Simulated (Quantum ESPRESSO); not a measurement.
# 1T-SnS2, 1 layer, rectangular cell, stepped through strain along the first axis, part 6 of 7

What law, if any, do the results for 1T-SnS2, 1 layer, rectangular cell follow against strain along the first axis?

Quantum ESPRESSO 7.5; plane-wave DFT, PBE, GBRV ultrasoft pseudopotentials.

So far. Step 6 (Band structure, -4 %): Along this path the valence top lies between Y and Γ and the conduction bottom at S. Step 7 (Relaxing the ions, -3 %): The relaxation lowers the energy by 1 meV an atom.

## (9) Relaxing the ions, 3 %

m7.relax.in

```
&control
  prefix = 'm7.relax'
  outdir = './out'
  pseudo_dir = './pseudo'
  nstep = 40
  forc_conv_thr = 0.0003
  calculation = 'relax'
  tstress = .true.
/
&system
  ibrav = 0
  nat = 6
  ntyp = 2
  ecutwfc = 50
  ecutrho = 250
  occupations = 'smearing'
  smearing = 'fd'
  degauss = 0.002
/
&electrons
  conv_thr = 1e-09
  mixing_beta = 0.4
  electron_maxstep = 120
  mixing_mode = 'plain'
/
&ions
/
ATOMIC_SPECIES
  S   32.0600  s_pbe_v1.4.uspp.F.UPF
  Sn  118.7100  sn_pbe_v1.4.uspp.F.UPF
CELL_PARAMETERS angstrom
  3.78944924923000 0.00000000000000 0.00000000000000
  0.00000000000000 6.37218144800000 0.00000000000000
  0.00000000000000 0.00000000000000 16.81516684300000
ATOMIC_POSITIONS crystal
  S   0.500000000000 0.166717881100 0.411624901900
  S   0.000000000100 0.666717886100 0.411624856900
  Sn  0.000000000000 0.000000000000 0.500000000000
  Sn  0.500000000000 0.500000000000 0.500000000000
  S   0.000000000000 0.333282113900 0.588375143100
  S   0.500000000000 0.833282118900 0.588375098100
K_POINTS automatic
  8 4 1 0 0 0
```

The run is started by

```console
> OMP_NUM_THREADS=1 mpirun -n 4 pw.x -nk 2 -in m7.relax.in > m7.relax.out
```

What it wrote:

```text
[banner, memory and clock lines left out]
Program PWSCF v.7.5 starts
[...]
Message from routine setup:
[...]
number of electrons       =        52.00
     number of Kohn-Sham states=           31
     kinetic-energy cutoff     =      50.0000  Ry
     charge density cutoff     =     250.0000  Ry
[...]
number of k points=    15  Fermi-Dirac smearing, width (Ry)=  0.0020
[...]
Dense  grid:   182731 G-vectors     FFT dimensions: (  40,  64, 160)
[...]
negative rho (up, down):  2.644E-04 0.000E+00
     Starting wfcs are   34 randomized atomic wfcs
[...]
negative rho (up, down):  9.497E-05 0.000E+00
[...]
estimated scf accuracy    <       1.11380961 Ry
[...]
negative rho (up, down):  1.952E-04 0.000E+00
[...]
estimated scf accuracy    <       0.16485544 Ry
[...]
negative rho (up, down):  3.173E-04 0.000E+00
[...]
estimated scf accuracy    <       0.02020705 Ry
[...]
negative rho (up, down):  4.019E-04 0.000E+00
[...]
estimated scf accuracy    <       0.00487828 Ry
[...]
negative rho (up, down):  4.356E-04 0.000E+00
[...]
estimated scf accuracy    <       0.00286194 Ry
[...]
negative rho (up, down):  4.544E-04 0.000E+00
[...]
estimated scf accuracy    <       0.00018391 Ry
[...]
negative rho (up, down):  4.596E-04 0.000E+00
[...]
estimated scf accuracy    <       0.00010801 Ry
[...]
negative rho (up, down):  4.624E-04 0.000E+00
[...]
estimated scf accuracy    <       0.00001709 Ry
[...]
negative rho (up, down):  4.641E-04 0.000E+00
[...]
estimated scf accuracy    <       0.00000068 Ry
[...]
negative rho (up, down):  4.650E-04 0.000E+00
[...]
estimated scf accuracy    <       0.00000030 Ry
[...]
negative rho (up, down):  4.656E-04 0.000E+00
[...]
estimated scf accuracy    <       0.00000027 Ry
[...]
negative rho (up, down):  4.660E-04 0.000E+00
[...]
estimated scf accuracy    <          1.5E-09 Ry
[...]
negative rho (up, down):  4.662E-04 0.000E+00
[...]
estimated scf accuracy    <          2.1E-09 Ry
[...]
negative rho (up, down):  4.665E-04 0.000E+00
[...]
the Fermi energy is    -1.8347 ev
!    total energy              =    -415.04540907 Ry
     estimated scf accuracy    <          7.5E-12 Ry
     smearing contrib. (-TS)   =      -0.00000000 Ry
     internal energy E=F+TS    =    -415.04540907 Ry
[...]
one-electron contribution =   -1340.02803281 Ry
     hartree contribution      =     683.47798245 Ry
     xc contribution           =    -119.75928539 Ry
     ewald contribution        =     361.26392667 Ry
     convergence has been achieved in  14 iterations
     negative rho (up, down):  4.665E-04 0.000E+00
[...]
Total force =     0.014310     Total SCF correction =     0.000002
[...]
negative rho (up, down):  4.665E-04 0.000E+00
[...]
negative rho (up, down):  4.676E-04 0.000E+00
[...]
negative rho (up, down):  4.673E-04 0.000E+00
[...]
estimated scf accuracy    <       0.00000436 Ry
[...]
negative rho (up, down):  4.671E-04 0.000E+00
[...]
estimated scf accuracy    <       0.00000085 Ry
[...]
negative rho (up, down):  4.670E-04 0.000E+00
[...]
estimated scf accuracy    <       0.00000008 Ry
[...]
negative rho (up, down):  4.669E-04 0.000E+00
[...]
estimated scf accuracy    <       0.00000001 Ry
[...]
negative rho (up, down):  4.669E-04 0.000E+00
[...]
estimated scf accuracy    <          1.3E-09 Ry
[...]
negative rho (up, down):  4.669E-04 0.000E+00
[...]
the Fermi energy is    -1.8168 ev
!    total energy              =    -415.04559331 Ry
     estimated scf accuracy    <          3.7E-10 Ry
     smearing contrib. (-TS)   =      -0.00000000 Ry
     internal energy E=F+TS    =    -415.04559331 Ry
[...]
one-electron contribution =   -1341.35058172 Ry
     hartree contribution      =     684.13629955 Ry
     xc contribution           =    -119.76683275 Ry
     ewald contribution        =     361.93552162 Ry
     convergence has been achieved in   6 iterations
     negative rho (up, down):  4.669E-04 0.000E+00
[...]
Total force =     0.011430     Total SCF correction =     0.000010
[...]
negative rho (up, down):  4.669E-04 0.000E+00
[...]
negative rho (up, down):  4.680E-04 0.000E+00
[...]
negative rho (up, down):  4.677E-04 0.000E+00
[...]
estimated scf accuracy    <       0.00000537 Ry
[...]
negative rho (up, down):  4.675E-04 0.000E+00
[...]
estimated scf accuracy    <       0.00000102 Ry
[...]
negative rho (up, down):  4.674E-04 0.000E+00
[...]
estimated scf accuracy    <       0.00000010 Ry
[...]
negative rho (up, down):  4.673E-04 0.000E+00
[...]
estimated scf accuracy    <       0.00000002 Ry
[...]
negative rho (up, down):  4.673E-04 0.000E+00
[...]
estimated scf accuracy    <          1.6E-09 Ry
[...]
negative rho (up, down):  4.673E-04 0.000E+00
[...]
estimated scf accuracy    <          5.6E-10 Ry
[...]
negative rho (up, down):  4.673E-04 0.000E+00
[...]
estimated scf accuracy    <          2.2E-11 Ry
[...]
negative rho (up, down):  4.673E-04 0.000E+00
[...]
estimated scf accuracy    <          2.0E-11 Ry
[...]
negative rho (up, down):  4.673E-04 0.000E+00
[...]
the Fermi energy is    -1.7972 ev
!    total energy              =    -415.04574812 Ry
     estimated scf accuracy    <          2.1E-12 Ry
     smearing contrib. (-TS)   =      -0.00000000 Ry
     internal energy E=F+TS    =    -415.04574812 Ry
[...]
one-electron contribution =   -1342.80507071 Ry
     hartree contribution      =     684.86029082 Ry
     xc contribution           =    -119.77515957 Ry
     ewald contribution        =     362.67419134 Ry
     convergence has been achieved in   9 iterations
     negative rho (up, down):  4.673E-04 0.000E+00
[...]
Total force =     0.008241     Total SCF correction =     0.000004
[...]
negative rho (up, down):  4.673E-04 0.000E+00
[...]
negative rho (up, down):  4.690E-04 0.000E+00
[...]
negative rho (up, down):  4.685E-04 0.000E+00
[...]
estimated scf accuracy    <       0.00001246 Ry
[...]
negative rho (up, down):  4.682E-04 0.000E+00
[...]
estimated scf accuracy    <       0.00000226 Ry
[...]
negative rho (up, down):  4.680E-04 0.000E+00
[...]
estimated scf accuracy    <       0.00000030 Ry
[...]
negative rho (up, down):  4.679E-04 0.000E+00
[...]
estimated scf accuracy    <       0.00000003 Ry
[...]
negative rho (up, down):  4.678E-04 0.000E+00
[...]
estimated scf accuracy    <          3.4E-09 Ry
[...]
negative rho (up, down):  4.678E-04 0.000E+00
[...]
estimated scf accuracy    <          1.0E-10 Ry
[...]
negative rho (up, down):  4.678E-04 0.000E+00
[...]
estimated scf accuracy    <          2.8E-11 Ry
[...]
negative rho (up, down):  4.678E-04 0.000E+00
[...]
the Fermi energy is    -1.7676 ev
!    total energy              =    -415.04588593 Ry
     estimated scf accuracy    <          3.9E-12 Ry
     smearing contrib. (-TS)   =      -0.00000000 Ry
     internal energy E=F+TS    =    -415.04588593 Ry
[...]
one-electron contribution =   -1344.98620857 Ry
     hartree contribution      =     685.94596634 Ry
     xc contribution           =    -119.78767836 Ry
     ewald contribution        =     363.78203467 Ry
     convergence has been achieved in   8 iterations
     negative rho (up, down):  4.678E-04 0.000E+00
[...]
Total force =     0.003426     Total SCF correction =     0.000002
[...]
negative rho (up, down):  4.678E-04 0.000E+00
[...]
negative rho (up, down):  4.690E-04 0.000E+00
[...]
negative rho (up, down):  4.687E-04 0.000E+00
[...]
estimated scf accuracy    <       0.00000612 Ry
[...]
negative rho (up, down):  4.684E-04 0.000E+00
[...]
estimated scf accuracy    <       0.00000115 Ry
[...]
negative rho (up, down):  4.683E-04 0.000E+00
[...]
estimated scf accuracy    <       0.00000012 Ry
[...]
negative rho (up, down):  4.682E-04 0.000E+00
[...]
estimated scf accuracy    <       0.00000002 Ry
[...]
negative rho (up, down):  4.682E-04 0.000E+00
[...]
estimated scf accuracy    <          1.7E-09 Ry
[...]
negative rho (up, down):  4.682E-04 0.000E+00
[...]
estimated scf accuracy    <          4.0E-10 Ry
[...]
negative rho (up, down):  4.682E-04 0.000E+00
[...]
estimated scf accuracy    <          6.1E-11 Ry
[...]
negative rho (up, down):  4.682E-04 0.000E+00
[...]
the Fermi energy is    -1.7465 ev
!    total energy              =    -415.04591462 Ry
     estimated scf accuracy    <          1.3E-11 Ry
     smearing contrib. (-TS)   =      -0.00000000 Ry
     internal energy E=F+TS    =    -415.04591462 Ry
[...]
one-electron contribution =   -1346.53761807 Ry
     hartree contribution      =     686.71819998 Ry
     xc contribution           =    -119.79661022 Ry
     ewald contribution        =     364.57011370 Ry
     convergence has been achieved in   8 iterations
     negative rho (up, down):  4.682E-04 0.000E+00
[...]
Total force =     0.000101     Total SCF correction =     0.000001
[...]
negative rho (up, down):  4.682E-04 0.000E+00
[...]
```

It took 4.9 min on 4 MPI ranks of Arm Neoverse V1, shared host; peak memory 1.1 GiB.

Step by step:

```
step  energy less that of the first step (eV)  largest force (eV/Å)
   1                                   0.0000                0.1840
   2                                  -0.0025                0.1469
   3                                  -0.0046                0.1059
   4                                  -0.0065                0.0440
   5                                  -0.0069                0.0013
```

The atoms that moved most (Å):

```
atom     dx     dy      dz  length
  S5  0.000  0.000  -0.019   0.019
  S2  0.000  0.000   0.019   0.019
  S6  0.000  0.000  -0.019   0.019
  S1  0.000  0.000   0.019   0.019
```

The relaxed structure:

```xyz
6
Lattice="3.7894 0.0000 0.0000 0.0000 6.3722 0.0000 0.0000 0.0000 16.8152" Properties=species:S:1:pos:R:3
S     1.8947    1.0626    6.9402
S     0.0000    4.2487    6.9402
Sn    0.0000    0.0000    8.4076
Sn    1.8947    3.1861    8.4076
S     0.0000    2.1235    9.8750
S     1.8947    5.3096    9.8750
```

The relaxation lowers the energy by 1 meV an atom.

This step gave:

```
free energy  : -5646.9873 eV
Fermi energy : -1.746 eV
```

## (10) Ground state, 3 %

m7.scf.in

```
&control
  prefix = 'm7.scf'
  outdir = './out'
  pseudo_dir = './pseudo'
  calculation = 'scf'
  tprnfor = .true.
/
&system
  ibrav = 0
  nat = 6
  ntyp = 2
  ecutwfc = 40
  ecutrho = 200
  occupations = 'smearing'
  smearing = 'fd'
  degauss = 0.002
  nbnd = 30
/
&electrons
  conv_thr = 1e-09
  mixing_beta = 0.4
  electron_maxstep = 120
  mixing_mode = 'plain'
/
ATOMIC_SPECIES
  S   32.0600  s_pbe_v1.4.uspp.F.UPF
  Sn  118.7100  sn_pbe_v1.4.uspp.F.UPF
CELL_PARAMETERS angstrom
  3.78944924923000 0.00000000000000 0.00000000000000
  0.00000000000000 6.37218144800000 0.00000000000000
  0.00000000000000 0.00000000000000 16.81516684300000
ATOMIC_POSITIONS crystal
  S   0.500000000000 0.166759135300 0.412733436300
  S   0.000000000100 0.666759118900 0.412733434500
  Sn  0.000000000000 0.000000000000 0.500000000000
  Sn  0.500000000000 0.500000000000 0.500000000000
  S   0.000000000000 0.333240881100 0.587266565500
  S   0.500000000000 0.833240864700 0.587266563700
K_POINTS automatic
  8 4 1 0 0 0
```

The run is started by

```console
> OMP_NUM_THREADS=1 mpirun -n 4 pw.x -nk 2 -in m7.scf.in > m7.scf.out
```

What it wrote:

```text
[banner, memory and clock lines left out]
Program PWSCF v.7.5 starts
[...]
Message from routine setup:
[...]
number of electrons       =        52.00
     number of Kohn-Sham states=           30
     kinetic-energy cutoff     =      40.0000  Ry
     charge density cutoff     =     200.0000  Ry
[...]
number of k points=    15  Fermi-Dirac smearing, width (Ry)=  0.0020
[...]
Dense  grid:   130809 G-vectors     FFT dimensions: (  36,  60, 144)
[...]
negative rho (up, down):  2.908E-04 0.000E+00
     Starting wfcs are   34 randomized atomic wfcs
[...]
negative rho (up, down):  6.062E-06 0.000E+00
[...]
estimated scf accuracy    <       1.13253967 Ry
[...]
negative rho (up, down):  2.911E-07 0.000E+00
[...]
estimated scf accuracy    <       0.16140563 Ry
[...]
negative rho (up, down):  1.237E-06 0.000E+00
[...]
estimated scf accuracy    <       0.02076781 Ry
[...]
negative rho (up, down):  3.901E-05 0.000E+00
[...]
estimated scf accuracy    <       0.00504112 Ry
[...]
negative rho (up, down):  5.001E-05 0.000E+00
[...]
estimated scf accuracy    <       0.00378746 Ry
[...]
negative rho (up, down):  6.250E-05 0.000E+00
[...]
estimated scf accuracy    <       0.00013619 Ry
[...]
negative rho (up, down):  6.601E-05 0.000E+00
[...]
estimated scf accuracy    <       0.00014125 Ry
[...]
negative rho (up, down):  6.902E-05 0.000E+00
[...]
estimated scf accuracy    <       0.00000684 Ry
[...]
negative rho (up, down):  7.093E-05 0.000E+00
[...]
estimated scf accuracy    <       0.00000053 Ry
[...]
negative rho (up, down):  7.203E-05 0.000E+00
[...]
estimated scf accuracy    <       0.00000094 Ry
[...]
negative rho (up, down):  7.282E-05 0.000E+00
[...]
estimated scf accuracy    <       0.00000025 Ry
[...]
negative rho (up, down):  7.327E-05 0.000E+00
[...]
estimated scf accuracy    <          5.4E-09 Ry
[...]
negative rho (up, down):  7.396E-05 0.000E+00
[...]
the Fermi energy is    -1.5912 ev
!    total energy              =    -415.03314756 Ry
     estimated scf accuracy    <          4.8E-11 Ry
     smearing contrib. (-TS)   =      -0.00000000 Ry
     internal energy E=F+TS    =    -415.03314756 Ry
[...]
one-electron contribution =   -1346.52996290 Ry
     hartree contribution      =     686.72589773 Ry
     xc contribution           =    -119.79919611 Ry
     ewald contribution        =     364.57011373 Ry
     convergence has been achieved in  13 iterations
     negative rho (up, down):  7.396E-05 0.000E+00
[...]
Total force =     0.000131     Total SCF correction =     0.000006
[...]
```

Elapsed: 50 s, on 4 MPI ranks; peak memory 0.8 GiB; 3.4 min of CPU time.

This step gave:

```
free energy                          : -5646.8136 eV
Fermi energy                         : -1.591 eV
valence top, on the run's zero       : -2.472 eV
conduction bottom, on the run's zero : -1.011 eV
gap by band count                    : 1.460 eV
```

(Part 6 of 7 ends here.)

[Logs are printed without paths, hosts, clocks, repeated set-up lines and the standing remarks that a program may print on its own settings, such as how far it seeks lower states.]

[Hosts, paths, dates, database ids (printed as entryN), source tags and the programs' standing remarks are cut or masked in the printed files.]

[Maps of the electrostatic potential energy from the unnamed code leave out the sawtooth potential of an applied field or a dipole correction, so their vacuum need not be flat; planar profiles and work functions include it.]
